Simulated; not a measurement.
**The honeycomb GaP bilayer (AB) between two gates**

The cell holds 4 atoms: 2 P and 2 Ga. Its edges and angles: a = 3.878 Å, b = 3.878 Å, c = 37.856 Å, α = 90.0°, β = 90.0°, γ = 120.0°. Regions: layer 1: honeycomb GaP, 2 atoms (1 P and 1 Ga); layer 2: honeycomb GaP, 2 atoms (1 P and 1 Ga). Vacuum lies along c.

```xyz
4
Lattice="3.8777 0.0000 0.0000 -1.9388 3.3582 0.0000 0.0000 0.0000 37.8563" Properties=species:S:1:pos:R:3
P     1.9388    1.1194   16.9500
Ga    0.0000    2.2388   17.3809
P     0.0000    0.0000   20.5201
Ga    1.9388    1.1194   20.9063
```

```
method                                   : plane-wave DFT, PBE-D3(BJ), built-in PAW (and 1 further level or step)
program                                  : unnamed code
settings of one run                      : cutoff 420 eV, 42×42×1 k-mesh, Fermi-Dirac occupations, smearing width 0.02585 eV, 2 layers, stack honeycomb GaP bilayer (AB), gates two, opposite, displacement field 0, PAW set soft 2, distance from the layer to a gate 5 Å
cost                                     : 9 runs, 6.9 min in all on 4 threads of Intel Xeon 6975P-C (Granite Rapids), shared host (the runs of this entry)
notes                                    : Spin-orbit coupling is left out.
gap with uncharged gates                 : 1.32 eV
electrostatic distance between the gates : 7.88 Å
geometric distance between the gates     : 14.0 Å
gap at 3.62 V/nm                         : 1.39 eV
```

The gap goes from 1.32 to 1.39 eV at 3.6 V/nm. The layers screen the field: the voltage is that of a vacuum gap 6.1 Å narrower than the real distance.

[Logs are printed without paths, hosts, clocks, repeated set-up lines and the standing remarks that a program may print on its own settings, such as how far it seeks lower states.]

[Hosts, paths, dates, database ids (printed as entryN), source tags and the programs' standing remarks are cut or masked in the printed files.]

[Maps of the electrostatic potential energy from the program leave out the sawtooth potential of an applied field or a dipole correction, so their vacuum need not be flat; planar profiles and work functions include it.]
